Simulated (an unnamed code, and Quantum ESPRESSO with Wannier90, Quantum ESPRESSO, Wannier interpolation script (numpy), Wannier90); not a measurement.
## 1T CrSeTe monolayer in the unnamed code and in Quantum ESPRESSO with Wannier90

The same cell of 1T CrSeTe monolayer goes through two programs. Which numbers are robust?

Program: unnamed code, and Quantum ESPRESSO with Wannier90. Level of theory: PBE with U = 1.75 eV on Cr, plane waves, spinors with spin–orbit coupling; Wannier interpolation. Results are calculated unless marked as measured.

Report form: the programs' logs are mostly left out.

**1. Set-up**

The cell holds 3 atoms: 1 Cr, 1 Se and 1 Te. Cell: a = 3.677 Å, b = 3.677 Å, c = 16.080 Å, α = 90.0°, β = 90.0°, γ = 120.0°. own sheet built from covalent radii, 13 A of vacuum; start for a relaxation. Vacuum lies along c.

 

**2. Coarse relaxation**

The built sheet is only a guess, so atoms and in-plane cell are relaxed first, cheaply: no spin–orbit coupling and a coarse mesh. The height of the cell is held.

The input, input.yaml:

```yaml
crystal:
  lattice:
    - [3.67696, 0.0, 0.0]
    - [-1.83848, 3.184341, 0.0]
    - [0.0, 0.0, 16.08]
  atoms:
    - { symbol: Cr, position: [0.0, 0.0, 0.50622993], spin: 3.0 }
    - { symbol: Se, position: [0.33333333, 0.66666667, 0.59275502] }
    - { symbol: Te, position: [0.66666667, 0.33333333, 0.40101504] }
magnetization:
  spin_polarized: true
kpoints:
  mp_grid: { grid: [5, 5, 1] }
scf:
  occupations: { method: fermi_dirac, width: 0.05 }
  max_iter: 100
  lower_state_search: "off"
hamiltonian:
  xc: pbe
  hubbard: { sites: [{ species: Cr, l: d, u_eff: 1.75 }] }
  pseudopotentials: { kind: paw, paw: { folder: soft_1 } }
relax:
  adjacent_minimum: "off"
  f_tol: 0.05
  max_steps: 40
  cell: { fix: [c, alpha, beta] }
```

Started as:

```bash
dft run input.yaml --threads 4 --pin off --max-ram 10240MiB --backend cpu --events-out ev --progress --plain --runs-dir out
```

Wall time 7.6 s (4 threads of Intel Xeon Platinum 8375C at 2.90GHz (Ice Lake), shared host); peak memory 0.62 GiB.

The steps of the relaxation:

| step | energy less that of the first step (eV) | largest force component (eV/Å) | pressure (GPa) | volume (Å³) |
| --- | --- | --- | --- | --- |
| 1 | 0.0000 | 1.0117 | -0.08 | 188.28 |
| 2 | -0.0622 | 0.2680 | -0.60 | 183.11 |
| 3 | -0.0717 | 0.1646 | 0.16 | 181.44 |
| 4 | -0.0735 | 0.0046 | -0.02 | 181.85 |
| 5* | -0.0731 | 0.0045 | -0.01 | 181.85 |

Relaxation steps marked * repeat the geometry before them on a plane-wave basis chosen anew for their cell, so energy and pressure can jump there.

Forces are held to the 6 operations that the run works with; a distortion that breaks them can't arise in this run.

| cell as run | before | after | change |
| --- | --- | --- | --- |
| a (Å) | 3.677 | 3.614 | -1.7 % |
| b (Å) | 3.677 | 3.614 | -1.7 % |

The atoms that moved most (Å, along periodic axes as changes of fractional coordinates times the final cell, across vacuum about the mean position):

| atom | dx | dy | dz | length |
| --- | --- | --- | --- | --- |
| Te3 | 0.000 | 0.000 | -0.094 | 0.094 |
| Cr1 | 0.000 | 0.000 | 0.074 | 0.074 |
| Se2 | 0.000 | 0.000 | 0.021 | 0.021 |

The relaxed structure:

```xyz
3
Lattice="3.6137 0.0000 0.0000 -1.8068 3.1295 0.0000 0.0000 0.0000 16.0800" Properties=species:S:1:pos:R:3
Cr    0.0000    0.0000    8.2139
Se    0.0000    2.0864    9.5522
Te    1.8068    1.0432    6.3539
```

**3. Relaxation**

A finer mesh and a tighter force limit finish the relaxation; a new start also renews the basis for the changed cell.

input.yaml, the sections that differ from step 2:

```yaml
crystal:
  lattice:
    - [3.6136908291, 0.0, 0.0]
    - [-1.8068454146, 3.1295480595, 0.0]
    - [0.0, 0.0, 16.08]
  atoms:
    - { symbol: Cr, position: [0.0, 0.0, 0.5108139013], spin: 3.0 }
    - { symbol: Se, position: [0.3333333333, 0.6666666667, 0.5940453318] }
    - { symbol: Te, position: [0.6666666667, 0.3333333333, 0.395140757] }
kpoints:
  mp_grid: { grid: [8, 8, 1] }
relax:
  adjacent_minimum: "off"
  f_tol: 0.01
  max_steps: 60
  cell: { fix: [c, alpha, beta] }
# magnetization, scf, hamiltonian: as in step 2
```

Run time: 12 s. Hardware: 4 threads; peak memory 0.65 GiB; 45 s of CPU time.

Relaxation path:

| step | energy less that of the first step (eV) | largest force component (eV/Å) | pressure (GPa) | volume (Å³) |
| --- | --- | --- | --- | --- |
| 1 | 0.0000 | 0.1581 | 0.02 | 181.85 |
| 2 | -0.0128 | 0.0511 | -0.14 | 177.95 |
| 3 | -0.0139 | 0.0380 | -0.02 | 176.10 |
| 4 | -0.0140 | 0.0020 | 0.00 | 176.24 |
| 5* | -0.0136 | 0.0022 | 0.00 | 176.24 |

Relaxation steps marked * repeat the geometry before them on a plane-wave basis chosen anew for their cell, so energy and pressure can jump there.

Forces are held to the 6 operations that the run works with; a distortion that breaks them can't arise in this run.

| cell as run | before | after | change |
| --- | --- | --- | --- |
| a (Å) | 3.614 | 3.557 | -1.6 % |
| b (Å) | 3.614 | 3.557 | -1.6 % |

The atoms that moved most (Å, along periodic axes as changes of fractional coordinates times the final cell, across vacuum about the mean position):

| atom | dx | dy | dz | length |
| --- | --- | --- | --- | --- |
| Te3 | 0.000 | 0.000 | -0.068 | 0.068 |
| Se2 | 0.000 | 0.000 | 0.058 | 0.058 |
| Cr1 | 0.000 | 0.000 | 0.011 | 0.011 |

Final coordinates:

```cif
data_structure
_symmetry_space_group_name_H-M 'P 1'
_symmetry_Int_Tables_number 1
_cell_length_a 3.5574
_cell_length_b 3.5574
_cell_length_c 16.0800
_cell_angle_alpha 90.000
_cell_angle_beta 90.000
_cell_angle_gamma 120.000
_cell_volume 176.24
loop_
_atom_site_label
_atom_site_type_symbol
_atom_site_fract_x
_atom_site_fract_y
_atom_site_fract_z
_atom_site_occupancy
Cr1 Cr 0.00000 0.00000 0.51148 1
Se2 Se 0.33333 0.66667 0.59763 1
Te3 Te 0.66667 0.33333 0.39089 1
```

The net moment goes from 2.64 to 2.80 μB between the two meshes, so the state isn't converged in the mesh.

The relaxations use PAW potentials, the runs below norm-conserving ones.

**4. SCF on spinors, the unnamed code**

Without spin–orbit coupling the anomalous Hall conductivity of a collinear magnet vanishes, so the run uses two-component states. It also sets the energy scale for the windows of the Wannier step. With the coupling on, the direction of the moments lowers the symmetry and decides which components may be finite. A path through the zone is solved too, as a test for the model.

Starting order: parallel moments, majority spin along (0.00, 0.00, 1.00).

The input, input.yaml:

```yaml
crystal:
  lattice:
    - [3.5574452942, 0.0, 0.0]
    - [-1.7787226471, 3.0808379973, 0.0]
    - [0.0, 0.0, 16.08]
  atoms:
    - { symbol: Cr, position: [0.0, 0.0, 0.511479216], spin: 3.0, spin_axis: [0.0, 0.0, 1.0] }
    - { symbol: Se, position: [0.3333333333, 0.6666666667, 0.5976260189] }
    - { symbol: Te, position: [0.6666666667, 0.3333333333, 0.3908947552] }
kpoints:
  mp_grid: { grid: [7, 7, 1] }
  band_path:
    path:
      - [0.0, 0.0, 0.0]
      - [0.5, 0.0, 0.0]
      - [0.3333333333, 0.3333333333, 0.0]
      - [0.0, 0.0, 0.0]
    npoints: 15
scf:
  occupations: { method: fermi_dirac, width: 0.05 }
  n_extra_bands: 12
  max_iter: 120
  lower_state_search: "off"
hamiltonian:
  xc: pbe
  pseudopotentials: { kind: nc_fr }
  hubbard: { sites: [{ species: Cr, l: d, u_eff: 1.75 }] }
magnetization:
  noncollinear: true
  spin_orbit: true
basis:
  ecutwfc: 1020.0
output:
  write_bands: true
  eigenvalues: true
checkpoint:
  write: ck
```

Run time: 67 s. Hardware: 4 threads; peak memory 4.1 GiB.

Numbers from this step:

* Fermi energy: 0.7950 eV
* magnetization: 2.835 μB

The run ends ferromagnetic, in the typed pattern.

The cutoff lies under the one recommended for these potentials, to save time; total energies need not be converged at it.

**5. Topological invariants**

The run restarts from the converged density, follows the filled states over planes of the zone, and reads parities where the symmetry of the state allows it.

input.yaml, as its differences from that of step 4:

```diff
@@ -11,9 +11,2 @@
   mp_grid: { grid: [7, 7, 1] }
-  band_path:
-    path:
-      - [0.0, 0.0, 0.0]
-      - [0.5, 0.0, 0.0]
-      - [0.3333333333, 0.3333333333, 0.0]
-      - [0.0, 0.0, 0.0]
-    npoints: 15
 scf:
@@ -32,6 +25,5 @@
   ecutwfc: 1020.0
+checkpoint:
+  read: ck
 output:
-  write_bands: true
-  eigenvalues: true
-checkpoint:
-  write: ck
+  topological_invariants: true
```

Run time: 2.3 min. Hardware: 4 threads; peak memory 5.8 GiB; 8.3 min of CPU time.

Planes of the zone:

| normal | place | result |
| --- | --- | --- |
| b3 | centre | bands touch or are unresolved |

The lowest 46 bands and the next ones touch, or come too close for this mesh to tell, so no index of the whole zone is read.

**6. The Wannier set**

The dense sums are done on a tight-binding model made from this coarse mesh. The frozen window covers the Fermi energy, where the model has to be best; the outer window reaches high to give the trial orbitals states to project on.

Trial orbitals: Cr 4s, Cr 3d, Se 4s, Se 4p, Te 5s and Te 5p (28 spinor functions). The windows are counted from the Fermi energy of the run before: outer to 11.2 eV above it, frozen to 3.0 eV.

input.yaml, as its differences from that of step 5:

```diff
@@ -27,3 +27,14 @@
   read: ck
+  post_process_only: true
 output:
-  topological_invariants: true
+  wannier:
+    kmesh: [5, 5, 1]
+    projections:
+      - { species: Cr, l: s, shell: 4 }
+      - { species: Cr, l: d, shell: 3 }
+      - { species: Se, l: s, shell: 4 }
+      - { species: Se, l: p, shell: 4 }
+      - { species: Te, l: s, shell: 5 }
+      - { species: Te, l: p, shell: 5 }
+    seedname: w
+    disentanglement: { window: [-12.46, 12.04], frozen_window: [-12.46, 3.79] }
```

It took 54 s on 4 threads; peak memory 2.7 GiB; 3.5 min of CPU time.

The run warns that some states missed the solver's threshold; the test on the path below shows whether that reached the model.

The run wrote the overlaps, projections and energies for the next step.

**7. Berry-phase sums**

The Berry curvature peaks sharply where spin–orbit coupling splits states near the Fermi energy, so the sum is repeated on finer meshes, and a temperature smooths the occupation step.

A script picks the subspace from the projections, lowers the spread by a short descent, and takes spin and orbital operators from the orthonormalised projections. Pairs of states closer than 0.02 eV are damped in the spin and orbital sums (the key broadening serves the optics alone). Meshes are rounded to multiples of the Wannier mesh, and the results are averaged over the point group, which imposes its zeros and equalities. The tops of the windows are set anew from the energies on the Wannier mesh. The cell holds 16.1 Å along the normal, vacuum included. Logs give S/cm of that cell; tables and results give the sheet's conductance, and components with a current or field along the normal have no meaning. The axis is that of the majority spin, which the programs print as a positive magnetization.

The input, berry.in:

```
seed = w
model = projections
fermi_energy = 0.79499
temperature = 300
threads = 4
electrons = 18
moments = 0.000 0.000 2.864  -0.000 0.000 -0.159  -0.000 -0.000 -0.085
meshes = 55 55 1  115 115 1  170 170 1
reduce_mesh = true
outer_window = -12.46 11.74
frozen_window = -12.46 3.79
subspace_iterations = 15
spread_steps = 150
start = atomic
broadening = 0.05
plane = -0.5 -0.5 -0.0  1 0 0  0 1 0
plane_points = 61
node_window = 0.2
node_mesh = 14
tight_binding_limit = true
bands_file = bands.tsv
path = 0 0 0  0.5 -0 0  0.33333333 0.33333333 0  0 0 0
check_window = 1.5
```

Started as:

```bash
python berry.py berry.in
```

Elapsed: 9.3 s, on 4 threads; peak memory 0.15 GiB; 23 s of CPU time.

Counting electrons on the dense mesh moves the Fermi energy by +61 meV from the typed one; the mesh and smearing of the self-consistent run and the miss of the model all enter. All sums of the script use the moved value.

The model follows the run's bands within 1.5 eV of the Fermi energy to 13 meV r.m.s. and 48 meV at worst, inside the 50 and 400 meV that were set as limits.

On the meshes from coarse to fine the Hall conductance at 300 K reads 0.196, 0.196 and 0.196 e²/h. The last step changes it by under 1 %, so at the Fermi energy the sum has settled for this model.

On the meshes from coarse to fine the spin Hall component z:xy at 300 K reads 0.230, 0.228 and 0.228 (hbar/e) e²/h. The last step changes it by under 1 %, so at the Fermi energy the sum has settled for this model.

T = 300 K, mesh [170, 170, 1]. Anomalous Hall conductivity, xy against shift of the Fermi energy, zero at the neutral filling:

| shift of the Fermi energy (eV) | anomalous Hall conductivity, xy (e²/h) |
| --- | --- |
| -1.50 | 1.54 |
| -1.40 | -1.06 |
| -1.35 | -1.80 |
| -1.25 | -1.48 |
| -1.20 | -1.25 |
| -1.10 | -1.16 |
| -1.00 | -0.542 |
| -0.95 | -0.382 |
| -0.85 | -0.153 |
| -0.75 | 0.403 |
| -0.70 | 0.47 |
| -0.60 | 0.418 |
| -0.55 | 0.35 |
| -0.45 | 0.22 |
| -0.35 | 0.203 |
| -0.30 | 0.23 |
| -0.20 | 0.323 |
| -0.10 | 0.209 |
| -0.05 | 0.198 |
| 0.00 | 0.196 |
| 0.05 | 0.194 |
| 0.10 | 0.193 |
| 0.20 | 0.19 |
| 0.30 | 0.191 |
| 0.35 | 0.194 |
| 0.45 | 0.207 |
| 0.55 | 0.234 |
| 0.60 | 0.253 |
| 0.70 | 0.294 |
| 0.75 | 0.316 |
| 0.85 | 0.357 |
| 0.95 | 0.371 |
| 1.00 | 0.347 |
| 1.10 | 0.273 |
| 1.20 | 0.214 |
| 1.25 | 0.148 |
| 1.35 | -0.045 |
| 1.40 | -0.164 |
| 1.50 | -0.296 |

T = 300 K, mesh [170, 170, 1]. The spin Hall conductivity, z:xy by shift of the Fermi energy, zero at the neutral filling:

shift of the Fermi energy (eV), spin Hall conductivity, z:xy ((hbar/e) e²/h) and a bar from the least value:
```
    -1.50     -0.641 
    -1.40     -0.491 ###
    -1.30     -0.238 #########
    -1.20      0.086 #################
    -1.10      0.575 ############################
    -1.00      0.337 #######################
    -0.90      0.456 #########################
    -0.80      0.612 #############################
    -0.65      0.661 ##############################
    -0.55      0.537 ###########################
    -0.45      0.396 ########################
    -0.35      0.302 ######################
    -0.25      0.233 ####################
    -0.15      0.220 ####################
    -0.05      0.225 ####################
     0.00      0.228 ####################
     0.05      0.232 ####################
     0.15      0.244 ####################
     0.25      0.258 #####################
     0.35      0.271 #####################
     0.45      0.283 #####################
     0.55      0.288 #####################
     0.65      0.286 #####################
     0.80      0.273 #####################
     0.90      0.261 #####################
     1.00      0.265 #####################
     1.10      0.276 #####################
     1.20      0.253 #####################
     1.30      0.245 ####################
     1.40      0.270 #####################
     1.50      0.253 #####################
```

**8. SCF on spinors, Quantum ESPRESSO**

The second program starts from the same cell and the same pattern of moments (typed as fractions of the valence charge, somewhat larger).

Starting order: parallel moments, majority spin along (0.00, 0.00, 1.00).

The input, scf.in:

```
&control
  calculation = 'scf', prefix = 'w', outdir = './tmp', pseudo_dir = './pseudo'
/
&system
  ibrav = 0, nat = 3, ntyp = 3
  ecutwfc = 80
  occupations = 'smearing', smearing = 'fd', degauss = 0.003675
  nbnd = 59
  noncolin = .true., lspinorb = .true.
  starting_magnetization(1) = 0.321, angle1(1) = 0.0000, angle2(1) = 0.0000
/
&electrons
  conv_thr = 1e-09, mixing_beta = 0.4, mixing_mode = 'plain', electron_maxstep = 100
/
CELL_PARAMETERS angstrom
 3.55744529 0.00000000 0.00000000
 -1.77872265 3.08083800 0.00000000
 0.00000000 0.00000000 16.08000000
ATOMIC_SPECIES
 Cr 1.0 Cr.upf
 Se 1.0 Se.upf
 Te 1.0 Te.upf
ATOMIC_POSITIONS crystal
 Cr -0.00000000 0.00000000 0.51147922
 Se 0.33333333 0.66666667 0.59762602
 Te 0.66666667 0.33333333 0.39089476
K_POINTS automatic
 7 7 1 0 0 0
HUBBARD ortho-atomic
 U Cr-3d 1.75
```

Started as:

```bash
OMP_NUM_THREADS=1 mpirun -n 4 pw.x -nk 4 -in scf.in > scf.out
```

This step gave:

```yaml
fermi_energy: 0.7941 eV
magnetization: 0, 0, 2.84 μB
absolute_magnetization: 3.91 μB
```

The run ends ferromagnetic, in the typed pattern.

**9. Non-self-consistent run**

This interface needs every point of a uniform mesh, without symmetry, and many empty states for the outer window.

The input, nscf.in:

```
&control
  calculation = 'nscf', prefix = 'w', outdir = './tmp', pseudo_dir = './pseudo', verbosity = 'low'
/
&system
  ibrav = 0, nat = 3, ntyp = 3
  ecutwfc = 80
  occupations = 'smearing', smearing = 'fd', degauss = 0.003675
  nbnd = 122
  noncolin = .true., lspinorb = .true.
  starting_magnetization(1) = 0.321, angle1(1) = 0.0000, angle2(1) = 0.0000
  nosym = .true., noinv = .true.
/
&electrons
  conv_thr = 1e-09, mixing_beta = 0.4, mixing_mode = 'plain', electron_maxstep = 100, diago_full_acc = .true.
/
CELL_PARAMETERS angstrom
 3.55744529 0.00000000 0.00000000
 -1.77872265 3.08083800 0.00000000
 0.00000000 0.00000000 16.08000000
ATOMIC_SPECIES
 Cr 1.0 Cr.upf
 Se 1.0 Se.upf
 Te 1.0 Te.upf
ATOMIC_POSITIONS crystal
 Cr -0.00000000 0.00000000 0.51147922
 Se 0.33333333 0.66666667 0.59762602
 Te 0.66666667 0.33333333 0.39089476
K_POINTS crystal
25
 0.0000000000 0.0000000000 0.0000000000 0.04000000
 0.0000000000 0.2000000000 0.0000000000 0.04000000
 0.0000000000 0.4000000000 0.0000000000 0.04000000
 ... (the rest of the uniform mesh)
HUBBARD ortho-atomic
 U Cr-3d 1.75
```

Started as:

```bash
OMP_NUM_THREADS=1 mpirun -n 4 pw.x -nk 4 -in nscf.in > nscf.out
```

**10. Overlaps, projections and spin matrices**

Overlaps between neighbouring points give spreads and the position operator; the spin matrices serve the spin current.

The input, pw2wan.in:

```
&inputpp
  outdir = './tmp', prefix = 'w', seedname = 'w'
  write_mmn = .true., write_amn = .true., write_spn = .true., spn_formatted = .true.
/
```

Started as:

```bash
OMP_NUM_THREADS=1 mpirun -n 4 pw2wannier90.x -in pw2wan.in > pw2wannier90.out
```

[end of part 1 of 2]

[Logs and program files are shortened in this print: banners, set-up blocks, solver, clock and traceback lines can be left out without a mark of their own.]

[Logs are printed without paths, hosts, clocks, repeated set-up lines and the standing remarks that a program may print on its own settings, such as how far it seeks lower states.]

[Hosts, paths, dates, database ids (printed as entryN), source tags and the programs' standing remarks are cut or masked in the printed files.]

[Where a cell is said to come from a database of computed structures, the database is the Materials Project.]

[Lattice constants of own cells that a recipe calls measured were typed without a cited source.]

[This study's Quantum ESPRESSO runs used version 7.5.]
